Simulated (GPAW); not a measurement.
# CsI (honeycomb monolayer): G0W0 on several meshes in GPAW

How does the mesh move the gap of CsI (honeycomb monolayer)?

Main program and level: GPAW 26.7.0; LDA and many-body steps on it, plane waves.

### Step 1. Set-up

The cell holds 2 atoms: 1 Cs and 1 I. Its edges and angles: a = 6.186 Å, b = 6.186 Å, c = 11.400 Å, α = 90.0°, β = 90.0°, γ = 120.0°. Vacuum lies along c.

As a file:

```xyz
2
Lattice="6.1857 0.0000 0.0000 -3.0928 5.3570 0.0000 0.0000 0.0000 11.4000" Properties=species:S:1:pos:R:3
Cs    0.0000    3.5713    5.6866
I     3.0928    1.7857    5.7132
```

The structure was relaxed with LDA. The runs that relaxed it are not among those shown. Spin-orbit coupling is left out unless a step names it.

### Step 2. Empty states on the mesh, 3×3×1 mesh, 408 bands

This step: GPAW 26.7.0; DFT, LDA, plane waves, PAW.

The sums over transitions need many empty states on a uniform mesh; this step solves for them.

run.py reads:

```python
import json
import numpy as np
from gpaw.mpi import world
from gpaw import GPAW

calc = GPAW('gs.gpw').fixed_density(kpts={'size': (3, 3, 1), 'gamma': True},
    nbands=476,
    convergence={'bands': 408},
    txt='nscf.txt')
calc.write('full.gpw', mode='all')
res = {}
kpts = calc.get_ibz_k_points()
res['kpts'] = kpts
res['eigenvalues'] = [calc.get_eigenvalues(kpt=k) for k in range(len(kpts))]
res['n_electrons'] = calc.get_number_of_electrons()

if world.rank == 0:
    with open('result.json', 'w') as f:
        json.dump(res, f, default=lambda x: x.tolist())
```

Started as:

```sh
$ mpirun -n 4 gpaw python run.py
```

Numbers of over 12 decimals in the logs are rounded to 6 here.

The log of the run:

```text
Diagonalizing LCAO Hamiltonian
Converting LCAO to pw mode
convergence criteria:
- Maximum integral of absolute [eigenst]ate change: 4e-08 eV^2 / valence electron
maximum number of iterations: 100

SCF iterations
|iter     |     time |      energy | eigst |  dens |
|iter:   1|  |             | +4.85 |       |
|iter:   2|  |             | +3.66 |       |
|iter:   3|  |             | +2.54 |       |
[...]
|iter:  17|  |             | -7.10 |       |
|iter:  18|  |             | -7.30 |       |
|iter:  19|  |             | -7.61c|       |
SCF steps: 19
  __  _  _
 | _ |_)|_||  |
 |__||  | ||/\| - 26.7.0

Input parameters:
  mode=PW(ecut=450.000000),
  convergence={'bands': 408},
  gpts=array([32, 32, 56]),
  kpts=MonkhorstPack(size=(3, 3, 1), gamma=True),
  maxiter=100,
  nbands=476,
  occupations=Occupations(name='fermi-dirac', width=0.001, fixmagmom=False),
  parallel={},
  xc=XC(name='LDA')
# Writing to full.gpw (mode='all')
  [... matrices ...]

timing:  # [seconds]
  Total: 0.150  # ━━━━━━━━━━━━━━━━━━━━━━━━━━━━━━━━━━━━━━━━━━━━━━━━━━━━━━━━━━━
```

Wall time 3.1 min (4 MPI ranks of Arm Neoverse V1, shared host); peak memory 1.2 GiB; 12 min of CPU time.

This step gave:

```yaml
gap: 3.902 eV
k_of_the_valence_top: 0.3333, 0.3333, 0
k_of_the_conduction_bottom: 0, 0, 0
least_direct_gap: 3.950 eV
k_points_computed: 3
lowest_point_of_the_top_converged_band_above_the_valence_top: 61.8864 eV
```

On this mesh the gap is 3.902 eV.

### Step 3. 3×3×1

Now the one-shot GW correction: screening in the RPA, then the self-energy of the levels asked for.

This step: G0W0 on LDA, plane waves, PAW.

run.py reads:

```python
import json
import numpy as np
from gpaw.mpi import world
from gpaw.response.g0w0 import G0W0

gw = G0W0('full.gpw',
    filename='gw',
    kpts=[0, 2],
    bands=(6, 10),
    ecut=18,
    nbands=65,
    truncation='2D',
    integrate_gamma='sphere',
    q0_correction=True,
    frequencies={'type': 'nonlinear', 'domega0': 0.15, 'omega2': 15.0},
    eta=0.1,
    nblocksmax=True)
gw.calculate()
res = {mode: {k: v for k, v in r.items() if k != 'sigma_eskwn'}
       for mode, r in gw.all_results.items()}

if world.rank == 0:
    with open('result.json', 'w') as f:
        json.dump(res, f, default=lambda x: x.tolist())
```

Started as:

```sh
$ mpirun -n 4 gpaw python run.py
```

The log of the run:

```text
Using integrator: PointIntegrator
NonLinearFrequencyDescriptor(from 0.000 to 39.532 eV, 127 points)
Nonperiodic BCs:  [False False  True]
Using integrator: PointIntegrator
NonLinearFrequencyDescriptor(from 0.000 to 39.532 eV, 127 points)
Nonperiodic BCs:  [False False  True]
Applying analytical 2D correction to W:
    Evaluating Gamma point contribution to W on a 23x23x1 grid
  ___  _ _ _
 |   || | | |
 | | || | | |
 |__ ||_____|
 |___|

BZ k-points: Symmetries present (total): 6

  [... matrices ...]
9 k-points: 3 x 3 x 1 Monkhorst-Pack grid
3 k-points in the irreducible part of the Brillouin zone
       k-points in crystal coordinates                weights
   0:     0.00000000    0.00000000    0.00000000          1/9
   1:     0.33333333    0.00000000    0.00000000          6/9
   2:     0.33333333    0.33333333    0.00000000          2/9

Distributing spins, k-points and bands (1 x 2 x 4) over 1 process
Number of blocks: 4

Quasi particle states:
k-points (IBZ indices): [0, 2]
Band range: (6, 10)
  [... matrices ...]
Computational parameters:
Plane wave cut-off: 18 eV
Number of bands: 65
Coulomb cutoff: 2D
Broadening: 0.1 eV

fxc modes: GW
Kernel: RPA
Using full-frequency real axis integration
Summing all q:

Calculating screened Coulomb potential
2D Coulomb truncation
NonLinearFrequencyDescriptor(from 0.000 to 39.532 eV, 127 points)
Removing empty qpoint cache files...

Calculating chi0 body with:
    Ground state adapter containing:
    Number of spins: 1
    Number of kpoints: 9
    Number of irreducible kpoints: 3
    Number of completely occupied states: 8
    Number of partially occupied states: 8
    Occupied states memory: 7.0 M / cpu

    Linear response parametrization:
    q_c: [0.0, 0.0, 0.0]
    Number of frequency points: 127
    Planewave cutoff: 18.0
    Number of bands: 65
    Number of planewaves: 67
    Broadening (eta): 0.1
    comm.size: 4
    kncomm.size: 1
    blockcomm.size: 4

    Memory estimate of potentially large arrays:
        chi0_wGG: 2.174770 M / cpu
Integrating chi0 body.

Symmetries of q_c:
    Direct symmetries (Uq -> q): 6
    Indirect symmetries (TUq -> q): 6
In total 12 allowed symmetries.

  [... matrices ...]
3 groups of equivalent kpoints. 66.666667% reduction.

Integral kind: spectral function
Integrating chi0 head and wings.

Symmetries of q_c:
    Direct symmetries (Uq -> q): 6
    Indirect symmetries (TUq -> q): 6
In total 12 allowed symmetries.

  [... matrices ...]
3 groups of equivalent kpoints. 66.666667% reduction.

Integral kind: spectral function wings

Calculating chi0 body with:
    Ground state adapter containing:
    Number of spins: 1
    Number of kpoints: 9
    Number of irreducible kpoints: 3
    Number of completely occupied states: 8
    Number of partially occupied states: 8
    Occupied states memory: 7.0 M / cpu

[... the further q-points ...]

Results:
f:      Occupation numbers
eps:     KS-eigenvalues [eV]
vxc:     KS vxc [eV]
exx:     Exact exchange [eV]
sigma:   Self-energies [eV]
dsigma:  Self-energy derivatives
Z:       Renormalization factors
qp:      QP-energies [eV]

k-point 0 (0): (0.000, 0.000, 0.000)                GW
band       f     eps     vxc     exx   sigma  dsigma       Z      qp
                                                                   GW
   6   1.000  -3.920 -13.540 -16.548   1.370  -0.207   0.828  -5.277
   7   1.000  -3.693 -13.139 -16.259   1.302  -0.159   0.863  -5.263
   8   0.000   0.257  -4.583  -1.859  -1.285  -0.090   0.918   1.577
   9   0.000   1.811  -4.337  -1.877  -1.098  -0.097   0.911   3.053

k-point 1 (2): (0.333, 0.333, 0.000)                GW
band       f     eps     vxc     exx   sigma  dsigma       Z      qp
                                                                   GW
   6   1.000  -3.743 -13.024 -16.151   1.297  -0.225   0.816  -5.237
   7   1.000  -3.645 -14.135 -17.077   1.381  -0.170   0.855  -4.979
   8   0.000   1.260  -6.336  -2.918  -1.404  -0.132   0.884   3.040
   9   0.000   1.637  -5.678  -2.392  -1.348  -0.126   0.888   3.358
```

Wall time 11 s (4 MPI ranks); peak memory 1.4 GiB.

Numbers from this step:

```yaml
g0w0_gap_on_the_points_computed: 6.556 eV
least_direct_g0w0_gap_on_the_computed_points: 6.840 eV
z_at_the_valence_top: 0.8548
z_at_the_conduction_bottom: 0.9178
starting_gap_on_the_mesh: 3.902 eV
k_of_the_valence_top: 0.3333, 0.3333, 0
k_of_the_conduction_bottom: 0, 0, 0
```

The gap on the mesh goes from 3.90 eV to 6.56 eV, a correction of +2.65 eV.

### Step 4. Empty states on the mesh, 6×6×1 mesh, 75 bands

This step: DFT, LDA, plane waves, PAW.

run.py reads:

```python
import json
import numpy as np
from gpaw.mpi import world
from gpaw import GPAW

calc = GPAW('gs.gpw').fixed_density(kpts={'size': (6, 6, 1), 'gamma': True},
    nbands=87,
    convergence={'bands': 75},
    txt='nscf.txt')
calc.write('full.gpw', mode='all')
res = {}
kpts = calc.get_ibz_k_points()
res['kpts'] = kpts
res['eigenvalues'] = [calc.get_eigenvalues(kpt=k) for k in range(len(kpts))]
res['n_electrons'] = calc.get_number_of_electrons()

if world.rank == 0:
    with open('result.json', 'w') as f:
        json.dump(res, f, default=lambda x: x.tolist())
```

Started as:

```sh
$ mpirun -n 4 gpaw python run.py
```

The log of the run:

```text
Diagonalizing LCAO Hamiltonian
Converting LCAO to pw mode
convergence criteria:
- Maximum integral of absolute [eigenst]ate change: 4e-08 eV^2 / valence electron
maximum number of iterations: 100

SCF iterations
|iter     |     time |      energy | eigst |  dens |
|iter:   1|  |             | +4.00 |       |
|iter:   2|  |             | +2.58 |       |
|iter:   3|  |             | +1.48 |       |
[...]
|iter:  12|  |             | -6.57 |       |
|iter:  13|  |             | -7.21 |       |
|iter:  14|  |             | -7.50c|       |
SCF steps: 14
  __  _  _
 | _ |_)|_||  |
 |__||  | ||/\| - 26.7.0

Input parameters:
  mode=PW(ecut=450.000000),
  convergence={'bands': 75},
  gpts=array([32, 32, 56]),
  kpts=MonkhorstPack(size=(6, 6, 1), gamma=True),
  maxiter=100,
  nbands=87,
  occupations=Occupations(name='fermi-dirac', width=0.001, fixmagmom=False),
  parallel={},
  xc=XC(name='LDA')
# Writing to full.gpw (mode='all')
  [... matrices ...]

timing:  # [seconds]
  Total: 0.044  # ━━━━━━━━━━━━━━━━━━━━━━━━━━━━━━━━━━━━━━━━━━━━━━━━━━━━━━━━━━━
```

Run time: 30 s. Hardware: 4 MPI ranks; peak memory 1.1 GiB.

Numbers from this step:

```yaml
gap: 3.902 eV
k_of_the_valence_top: 0.3333, 0.3333, 0
k_of_the_conduction_bottom: 0, 0, 0
least_direct_gap: 3.950 eV
k_points_computed: 7
lowest_point_of_the_top_converged_band_above_the_valence_top: 19.94 eV
```

On this mesh the gap is 3.902 eV.

### Step 5. 6×6×1

This step: G0W0 on LDA, plane waves, PAW.

run.py reads:

```python
import json
import numpy as np
from gpaw.mpi import world
from gpaw.response.g0w0 import G0W0

gw = G0W0('full.gpw',
    filename='gw',
    kpts=[0, 4],
    bands=(6, 10),
    ecut=18,
    nbands=65,
    truncation='2D',
    integrate_gamma='sphere',
    q0_correction=True,
    frequencies={'type': 'nonlinear', 'domega0': 0.15, 'omega2': 15.0},
    eta=0.1,
    nblocksmax=True)
gw.calculate()
res = {mode: {k: v for k, v in r.items() if k != 'sigma_eskwn'}
       for mode, r in gw.all_results.items()}

if world.rank == 0:
    with open('result.json', 'w') as f:
        json.dump(res, f, default=lambda x: x.tolist())
```

Started as:

```sh
$ mpirun -n 4 gpaw python run.py
```

The log of the run:

```text
Using integrator: PointIntegrator
NonLinearFrequencyDescriptor(from 0.000 to 40.194 eV, 128 points)
Nonperiodic BCs:  [False False  True]
Using integrator: PointIntegrator
NonLinearFrequencyDescriptor(from 0.000 to 40.194 eV, 128 points)
Nonperiodic BCs:  [False False  True]
Applying analytical 2D correction to W:
    Evaluating Gamma point contribution to W on a 13x13x1 grid
  ___  _ _ _
 |   || | | |
 | | || | | |
 |__ ||_____|
 |___|

BZ k-points: Symmetries present (total): 6

  [... matrices ...]
36 k-points: 6 x 6 x 1 Monkhorst-Pack grid + [1/12,1/12,0.000000]
7 k-points in the irreducible part of the Brillouin zone
       k-points in crystal coordinates                weights
   0:     0.00000000    0.00000000    0.00000000          1/36
   1:     0.16666667    0.00000000    0.00000000          6/36
   2:     0.33333333   -0.16666667    0.00000000          6/36
   3:     0.33333333    0.00000000    0.00000000          6/36
   4:     0.33333333    0.33333333    0.00000000          2/36
   5:     0.50000000    0.33333333    0.00000000         12/36
   6:     0.50000000    0.50000000    0.00000000          3/36

Distributing spins, k-points and bands (1 x 2 x 4) over 1 process
Number of blocks: 4

Quasi particle states:
k-points (IBZ indices): [0, 4]
Band range: (6, 10)
  [... matrices ...]
Computational parameters:
Plane wave cut-off: 18 eV
Number of bands: 65
Coulomb cutoff: 2D
Broadening: 0.1 eV

fxc modes: GW
Kernel: RPA
Using full-frequency real axis integration
Summing all q:

Calculating screened Coulomb potential
2D Coulomb truncation
NonLinearFrequencyDescriptor(from 0.000 to 40.194 eV, 128 points)
Removing empty qpoint cache files...

Calculating chi0 body with:
    Ground state adapter containing:
    Number of spins: 1
    Number of kpoints: 36
[...]
q_c: [1.3877787807814457e-17, 1.3877787807814457e-17, 0.0]
    Number of frequency points: 128
    Planewave cutoff: 18.0
    Number of bands: 65
    Number of planewaves: 67
    Broadening (eta): 0.1
    comm.size: 4
    kncomm.size: 1
    blockcomm.size: 4

    Memory estimate of potentially large arrays:
        chi0_wGG: 2.19189453125 M / cpu
Integrating chi0 body.

Symmetries of q_c:
    Direct symmetries (Uq -> q): 6
    Indirect symmetries (TUq -> q): 6
In total 12 allowed symmetries.

  [... matrices ...]
7 groups of equivalent kpoints. 80.555556% reduction.

Integral kind: spectral function
Integrating chi0 head and wings.

Symmetries of q_c:
    Direct symmetries (Uq -> q): 6
    Indirect symmetries (TUq -> q): 6
In total 12 allowed symmetries.

  [... matrices ...]
7 groups of equivalent kpoints. 80.555556% reduction.

Integral kind: spectral function wings

Calculating chi0 body with:
    Ground state adapter containing:
    Number of spins: 1
    Number of kpoints: 36
    Number of irreducible kpoints: 7
    Number of completely occupied states: 8
    Number of partially occupied states: 8
[... the further q-points ...]

Results:
f:      Occupation numbers
eps:     KS-eigenvalues [eV]
vxc:     KS vxc [eV]
exx:     Exact exchange [eV]
sigma:   Self-energies [eV]
dsigma:  Self-energy derivatives
Z:       Renormalization factors
qp:      QP-energies [eV]

k-point 0 (0): (0.000, 0.000, 0.000)                GW
band       f     eps     vxc     exx   sigma  dsigma       Z      qp
                                                                   GW
   6   1.000  -3.920 -13.540 -16.545   1.378  -0.199   0.834  -5.276
   7   1.000  -3.693 -13.139 -16.259   1.313  -0.216   0.822  -5.178
   8   0.000   0.257  -4.583  -1.862  -1.259  -0.104   0.906   1.582
[...]
k-point 1 (4): (0.333, 0.333, 0.000)                GW
band       f     eps     vxc     exx   sigma  dsigma       Z      qp
                                                                   GW
[...]
8   0.000   1.260  -6.336  -2.917  -1.408  -0.126   0.888   3.046
   9   0.000   1.637  -5.678  -2.392  -1.331  -0.118   0.895   3.386
```

Run time: 30 s. Hardware: 4 MPI ranks; peak memory 1.7 GiB; 2 min of CPU time.

Numbers from this step:

| Property | Result |
| --- | --- |
| G0W0 gap on the points computed | 6.549 eV |
| least direct G0W0 gap on the computed points | 6.760 eV |
| Z at the valence top | 0.8511 |
| Z at the conduction bottom | 0.9061 |
| starting gap on the mesh | 3.902 eV |
| k of the valence top | 0.3333, 0.3333, 0 |
| k of the conduction bottom | 0, 0, 0 |

Against G0W0 in GPAW (3×3×1 mesh, 65 bands, screening to 18 eV, full frequency, Hilbert transform), the gap moves by −0.007 eV.

### Step 6. The runs together

Times are wall times on 4 MPI ranks of Arm Neoverse V1, shared host, good to a factor of about two.

| run | mesh | bands | screening cutoff (eV) | DFT gap (eV) | gap on the mesh (eV) | direct (eV) | time |
| --- | --- | --- | --- | --- | --- | --- | --- |
| 3×3×1 | 3×3×1 | 65 | 18 | 3.902 | 6.556 | 6.840 | 11 s |
| 6×6×1 | 6×6×1 | 65 | 18 | 3.902 | 6.549 | 6.760 | 30 s |

### Step 7. Outcome

```
3×3×1        : 6.556 eV
6×6×1        : 6.549 eV
known limits : not at the basis limit; no spin-orbit coupling
```

**Reading.** 6×6×1: −0.007 eV against 3×3×1. Bands and cutoff are finite, so the gap is not at the basis limit. The miss can reach some tenths of an eV and take either sign; the mesh is an error of its own. These stock PAW sets were not made for GW; the filled d or f shell of I lies in the frozen core, which bears on start and correction. In the G0W0 runs levels were corrected at 2 k points alone, so a gap called «on the mesh» is the least over those, and an edge elsewhere would be missed. Mesh or cutoff lie under what a gap needs, so these runs test behaviour and cost; their gaps are not to be quoted. The many-body steps are scalar-relativistic: spin-orbit coupling is not in them.

[Paths, hosts, dates, memory and timing lines, banners, echoed tables and standing remarks are left out of the program output.]

[Logs are printed without paths, hosts, clocks, repeated set-up lines and the standing remarks that a program may print on its own settings, such as how far it seeks lower states.]

[Runs of the session that timed out or met a known fault of the program may be left out.]

[Hosts, paths, dates, database ids (printed as entryN), source tags and the programs' standing remarks are cut or masked in the printed files.]
